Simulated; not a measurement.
# Meshes and cutoff for the phonons of MnO (Manganosite, R-3m)

Aim: how dense must the meshes and how high the cutoff be for the phonons of MnO (Manganosite, R-3m)?

Calculated with an electronic-structure code; DFT PBE+U, scalar-relativistic, plane waves, PAW.

## (1) The starting structure

The structure is trigonal, space group R-3m (No. 166). The conventional cell has a = 3.209 Å, b = 3.209 Å, c = 7.712 Å, α = 90.00°, β = 90.00°, γ = 120.00°. Nearest to Mn lie 6 O at 2.25 Å. Nearest to O lie 6 Mn at 2.25 Å. Farther neighbours and most contacts between anions are not listed.

## (2) Relaxing to small forces for the phonons

Phonons need a cell at rest on their own settings, so the relaxation is repeated with tight tolerances on forces and stress, using the mesh and the filling of the phonon run that follows.

input.yaml reads:

```yaml
crystal:
  lattice:
    - [2.2689945275, 0.0, -2.2689945275]
    - [2.2689945275, -2.2689945275, 0.0]
    - [-2.2119257476, -2.2119257476, -4.4809202751]
  atoms:
    - { symbol: Mn, position: [0.0, 0.5, 0.5], spin: -4.7 }
    - { symbol: Mn, position: [0.0, 0.0, 0.0], spin: 4.7 }
    - { symbol: O, position: [0.5, 0.25, 0.75] }
    - { symbol: O, position: [0.5, 0.75, 0.25] }
kpoints:
  mp_grid: { grid: [12, 12, 12] }
hamiltonian:
  xc: pbe
  hubbard: { sites: [{ species: Mn, l: d, u_eff: 3.9 }] }
scf:
  occupations: { method: gaussian, width: 0.02 }
output:
  forces: true
  stress: true
  eigenvalues: true
  populations: true
magnetization:
  spin_polarized: true
relax:
  adjacent_minimum: "off"
  f_tol: 0.001
  max_steps: 60
  cell: { stress_tol: 0.01 }
```

Command:

```
$ dft run input.yaml --threads 4 --pin off --max-ram 7168MiB --backend cpu --events-out ev --progress --plain --runs-dir out
```

Numbers of over 12 decimals in the logs are rounded to 6 here.

Log:

```text
Mn: projections on atomic orbitals take those of the free atom [Ne] 3s2 3p6 3d5 4s2, of charge +0.00 (hamiltonian.pseudopotentials.projection_atoms); the dataset's partial waves leave at most 9.0e-7 of an orbital's norm unspanned inside its sphere
[...]
- { symbol: Mn, position: [0.0, 0.0, 0.0] }
    - { symbol: O, position: [0.5, 0.250000, 0.75] }
    - { symbol: O, position: [0.5, 0.75, 0.25] }
--- Löwdin populations: 4 sites ---
  site symbol       q [e]    m [muB]
     0     Mn     13.7556    -4.7107
     1     Mn     13.7556     4.7107
     2      O      7.1174    -0.0000
     3      O      7.1174    -0.0000
  spilling = 0.006048 (of n_electrons = 42.000000)
[key lines of the parts left out:]
SCF converged after 4 iterations
Magnetization: 0.0000 μB (21.0000 up, 21.0000 down)
Free energy (F): -8931.263642 eV
Fermi energy:    11.840673 eV
P = ⅓ Tr σ = 0.0019 GPa (0.019 kbar)
```

Elapsed: 16 s, on 4 threads of Arm Neoverse V2, shared host; peak memory 0.85 GiB; 61 s of CPU time.

Little changed from the start: no atom moved by 0.005 Å and no cell edge by 0.1 %.

Numbers from this step:

- absolute magnetization: 9.499 μB
- site moments: -4.273, 4.273, 1.65e-16, -1.55e-16 μB
- pressure: 0.001889 GPa
- gap on the k-mesh: 1.595 eV
- volume per atom: 11.46 Å³
- gap by spin: 1.595, 1.595 eV
- direct gap on mesh: 2.189 eV

The forces vanish by symmetry and the pressure is 0.002 GPa, within the tolerances set. The cell now holds 11.46 Å³/atom.

## (3) Modes at Γ

The zone centre is the only wavevector solved here; it holds the modes that light can see, as far as symmetry allows. The response to a homogeneous field gives the Born charges and the dielectric tensor.

input.yaml, the sections that differ from step 2:

```yaml
crystal:
  lattice:
    - [2.2692653861, 0.0, -2.2692653861]
    - [2.2692653861, -2.2692653861, 0.0]
    - [-2.2116135619, -2.2116135619, -4.4808789479]
  atoms:
    - { symbol: Mn, position: [0.0, 0.5, 0.5], spin: -4.7 }
    - { symbol: Mn, position: [0.0, 0.0, 0.0], spin: 4.7 }
    - { symbol: O, position: [0.5, 0.25, 0.75] }
    - { symbol: O, position: [0.5, 0.75, 0.25] }
scf:
  occupations: { method: gaussian, width: 0.02 }
  convergence: { dr2_threshold: 1.0e-10 }
output:
  eigenvalues: true
  populations: true
phonons:
  method: dfpt
  dielectric: true
  rigid_motions: translations
# kpoints, hamiltonian, magnetization: as in step 2
# relax: removed
```

Log:

```text
[...]
Crystal: 4 atoms, lattice volume = 45.852 Å³
Basis set: ecut = 420 eV, 911 PW (Γ), exchange–correlation on 80×80×80 points (8 copies of the dense FFT grid, shifted against one another)
Bands: 31, of which v1, the nominal top of the filled ones, is band 21 counted from 1 (20 counted from 0)
Symmetry: 12 space group operations
[...]
k-points: 189 of 1728
[...]
Starting moments: Σ|m| = 9.4 μB on 2 of 4 sites
[...]
SCF 1 converged in 13 iterations: F = -8931.263642 eV  dr2 = 5.52e-12
[...]
a single point of the input's cell can leave the moments in the input for a lower state (scf.lower_state_search): this run first made a single point of its cell. This run's own SCFs start from the density of the state that the single point found, with the moments in the input. The single point stayed on the moments in the input.
k-points: 476 of 1728 (irreducible under 2 space group operations, time reversal used)
[...]
Stability of the state it starts from, as read at its close in the collinear treatment: not read negative (Ritz values of 1 − χ₀K, real part plus size of imaginary part, from 0.88 to 0.98, by its mixing steps under the symmetry group of the SCF that read it); its run was given moments
[...]
SCF iter   2: F=-8931.263642 eV  HF=-8931.263642 eV  |F-HF|=3.64e-12  |Δ(HF+E_count)|=  5.28e-10  Δρ=1.64e-7 (↑1.64e-7 ↓1.64e-7)  dr2=6.45e-12  dr2_m=9.16e-12  M=0.000 μB ∫|m|=9.498 μB  ethr=1.00e-12  ⟨swp⟩=6.9  Hψ=63859  notcnv=0
SCF 2 converged in 2 iterations: F = -8931.263642 eV  dr2 = 6.45e-12
NSCF: frozen V_eff on 5 k-points
DFPT response loops at Γ: preconditioner auto → Resta (q_TF=auto, 2.689 Å⁻¹)  ε∞=6.1 (no band partly filled); β = 1.00, the filter's whole step (`scf.mixing.beta` (0.30) is not read by the response loops at its default; to damp them type it under 1.00, their step now; it binds the ground state too); Broyden in place of MSR1
── the response to a field inside a basis, on 12×12×12 k-points: an SCF that follows is theirs, and a resumed run solves both again ──
Bands: 22, of which v1, the nominal top of the filled ones, is band 21 counted from 1 (20 counted from 0)
k-points: 474 of 1728 (irreducible under 4 space group operations)
[...]
Eigensolver: Dense (948 Hₖ)
SCF iter   1: F=—  HF=-8931.257826 eV  |F-HF|=—  |Δ(HF+E_count)|=         —  Δρ=3.00e-4 (↑3.00e-4 ↓3.00e-4)  dr2=2.39e-5  dr2_m=9.89e-6  M=0.000 μB ∫|m|=9.497 μB  β_m=0.30  ethr=1.00e-1
[...]
SCF iter   7: F=-8931.257840 eV  HF=-8931.257840 eV  |F-HF|=1.82e-11  |Δ(HF+E_count)|=  4.33e-10  Δρ=1.66e-7 (↑1.66e-7 ↓1.66e-7)  dr2=5.45e-12  dr2_m=7.65e-12  M=0.000 μB ∫|m|=9.498 μB  ethr=2.51e-12
SCF 1 converged in 7 iterations: F = -8931.257840 eV  dr2 = 5.45e-12
[...]
SCF converged after 2 iterations
Magnetization: 0.0000 μB (21.0000 up, 21.0000 down)
Absolute magnetization: 9.4987 μB (∫|ρ↑−ρ↓|, with the PAW one-centre terms)
[...]
Per-site moments (μB) at R_I (Å): [(-4.272538, 0.930165), (4.272538, 0.930165), (6.900267041267097e-18, 0.930165), (3.1750518419638453e-18, 0.930165)]
Free energy (F): -8931.263642 eV
[...]
Internal energy: -8931.263642 eV  (E = F + TS)
E sigma→0 (E₀):  -8931.263642 eV
Fermi energy:    11.840672 eV
[...]
--- Band table (eV; the first three rows and the last of 952) ---
  k-point 0 ↑: bands = [... 17 lower, 9.5143, 9.6275, 10.4489, 10.4489, 12.6381, 15.7982, 15.8372, 15.8372, ... 6 higher]
  k-point 1 ↑: bands = [... 17 lower, 9.4529, 9.5150, 10.5087, 10.5087, 12.7796, 15.7510, 15.8335, 15.8335, ... 6 higher]
  k-point 2 ↑: bands = [... 17 lower, 9.3104, 9.3104, 10.6456, 10.6456, 13.1420, 15.6379, 15.8233, 15.8233, ... 6 higher]
  k-point 475 ↓: bands = [... 17 lower, 8.6063, 8.7337, 10.6555, 10.7509, 15.1325, 16.4829, 16.5775, 16.5779, ... 6 higher]
Occupation matrices written to <dir>
--- Phonons (Γ-DFPT): 3 representative perturbations + reference, on 476 of 1728 k-points (Σ response iterations 36) ---
  k mesh reduced under 2 symmetry operations, with k and −k counted as one. Each operation leaves every solved perturbation unchanged. A smaller set is not considered because the run has a Hubbard term
  ASR residual: 1.206e-4 → 0.000e0 eV/Å²; symmetrization residual: 7.191e-7 eV/Å²
  ASR residual per site (eV/Å²): 3.86e-5 3.86e-5 1.21e-4 1.21e-4
  Γ frequencies (cm⁻¹): 0.00 0.00 0.00 126.45 126.45 217.30 217.30 226.43 226.43 252.85 285.08 463.80
  ε∞ (high-frequency dielectric tensor):
        5.113900    -0.021217    -0.021217
       -0.021217     5.113900    -0.021217
       -0.021217    -0.021217     5.113900
  ε⁰ (static dielectric tensor: ions relaxed, cell fixed):
       24.754687    -2.523228    -2.523228
       -2.523228    24.754687    -2.523228
       -2.523228    -2.523228    24.754687
  ε⁰ − ε∞ (ionic part):
       19.640786    -2.502011    -2.502011
       -2.502011    19.640786    -2.502011
       -2.502011    -2.502011    19.640786
  softest optical mode at Γ: 126.45 cm⁻¹; the repairs (sum rule, projections) moved no ω² at Γ by more than (1.49 cm⁻¹)²
  Born effective charges Z* (e; rows j = field, columns β = displacement):
    site 0:
         2.41263   -0.04418   -0.04418
        -0.04418    2.41263   -0.04418
        -0.04418   -0.04418    2.41263
    site 1:
         2.41263   -0.04418   -0.04418
        -0.04418    2.41263   -0.04418
        -0.04418   -0.04418    2.41263
    site 2:
        -2.41263    0.04418    0.04418
         0.04418   -2.41263    0.04418
         0.04418    0.04418   -2.41263
    site 3:
        -2.41263    0.04418    0.04418
         0.04418   -2.41263    0.04418
         0.04418    0.04418   -2.41263
  Z* charge neutrality: 2.768e-3 e pre-enforcement
  solved inside a basis spanned on kpoints, on 12×12×12 k-points, its susceptibility summed on 18×16×12: ε∞ is read to err by 1.3e-2, Z* by 1.6e-2 e (field_mesh: kpoints solves on kpoints); Z* is corrected for what the basis lacks
  optical modes at Γ without the LO–TO term, one row a degenerate level:
      ω (cm⁻¹)  modes    IR ((D/Å)²/amu)
        126.45      2             0.0000
        217.30      2            44.9542
        226.43      2             0.0000
        252.85      1            20.1175
        285.08      1             0.0000
        463.80      1             0.0000
  optical modes at Γ + LO–TO along q̂ = [1.0000, 0.0000, 0.0000]:
      ω (cm⁻¹)  modes    IR ((D/Å)²/amu)
        126.45      2             0.0000
        217.30      1            22.4771
        226.43      2             0.0000
        241.77      1            20.9364
        285.08      1             0.0000
        463.80      1             0.0000
        499.99      1            21.6582
  optical modes at Γ + LO–TO along q̂ = [0.0000, 1.0000, 0.0000]:
      ω (cm⁻¹)  modes    IR ((D/Å)²/amu)
        126.45      2             0.0000
        217.30      1            22.4771
        226.43      2             0.0000
        241.77      1            20.9364
        285.08      1             0.0000
        463.80      1             0.0000
        499.99      1            21.6582
  optical modes at Γ + LO–TO along q̂ = [0.0000, 0.0000, 1.0000]:
      ω (cm⁻¹)  modes    IR ((D/Å)²/amu)
        126.45      2             0.0000
        217.30      1            22.4771
        226.43      2             0.0000
        241.77      1            20.9364
        285.08      1             0.0000
        463.80      1             0.0000
        499.99      1            21.6582
--- Löwdin populations: 4 sites ---
  site symbol       q [e]    m [muB]
     0     Mn     13.7556    -4.7107
     1     Mn     13.7556     4.7107
     2      O      7.1174    -0.0000
     3      O      7.1174    -0.0000
  spilling = 0.006048 (of n_electrons = 42.000000)
```

It took 12 min on 4 threads; peak memory 6.3 GiB.

Numbers from this step:

```yaml
site_moments: -4.273, 4.273, 6.90e-18, 3.18e-18 μB
sum_rule_residual_before_enforcement: 1.21e-4 eV/Å²
miss_of_the_charge_sum_rule: 0.002768 e
estimated_error_of_the_dielectric_tensor: 0.01350
estimated_error_of_the_born_charges: 0.01640 e
highest_optical_mode_at_the_zone_centre_no_lo_to_term: 463.8 cm⁻¹
lowest_optical_zone_centre_mode: 126.5 cm⁻¹
mean_high_frequency_dielectric_constant: 5.114
largest_born_charge_third_of_the_trace: 2.413 e
mean_static_dielectric_constant: 24.75
top_of_the_zone_centre_spectrum_with_the_field: 500.0 cm⁻¹
```

Without the LO-TO term. Patterns of degenerate modes are one choice out of their space. Modes at Γ, with each element's share of the kinetic energy:

| mode | frequency (cm⁻¹) | Mn % | O % |
| --- | --- | --- | --- |
| 1 | 0.0 | 77 | 23 |
| 2 | 0.0 | 77 | 23 |
| 3 | 0.0 | 77 | 23 |
| 4 | 126.5 | 100 | 0 |
| 5 | 126.5 | 100 | 0 |
| 6 | 217.3 | 23 | 77 |
| 7 | 217.3 | 23 | 77 |
| 8 | 226.4 | 0 | 100 |
| 9 | 226.4 | 0 | 100 |
| 10 | 252.8 | 23 | 77 |
| 11 | 285.1 | 100 | 0 |
| 12 | 463.8 | 0 | 100 |

Displacements in mode 4 (126.5 cm⁻¹), the largest set to 1:
```
Mn1  0.03 -1.00  0.97
Mn2 -0.03  1.00 -0.97
O3   0.00  0.00  0.00
O4   0.00  0.00  0.00
```

Displacements in mode 12 (463.8 cm⁻¹), the largest set to 1:
```
Mn1  0.00  0.00  0.00
Mn2  0.00  0.00  0.00
O3  -1.00 -1.00 -1.00
O4   1.00  1.00  1.00
```

Before it was imposed, the acoustic sum rule was missed by 1.2e-4 eV/Å² and the charge sum rule by 0.0028 e. Small misses are needed for a sound result but don't prove that mesh and cutoff are converged. The lowest optical mode is real, 126 cm⁻¹.

[end of part 1 of 2]

[Logs are printed without paths, hosts, clocks, repeated set-up lines and the standing remarks that a program may print on its own settings, such as how far it seeks lower states.]

[Hosts, paths, dates, database ids (printed as entryN), source tags and the programs' standing remarks are cut or masked in the printed files.]
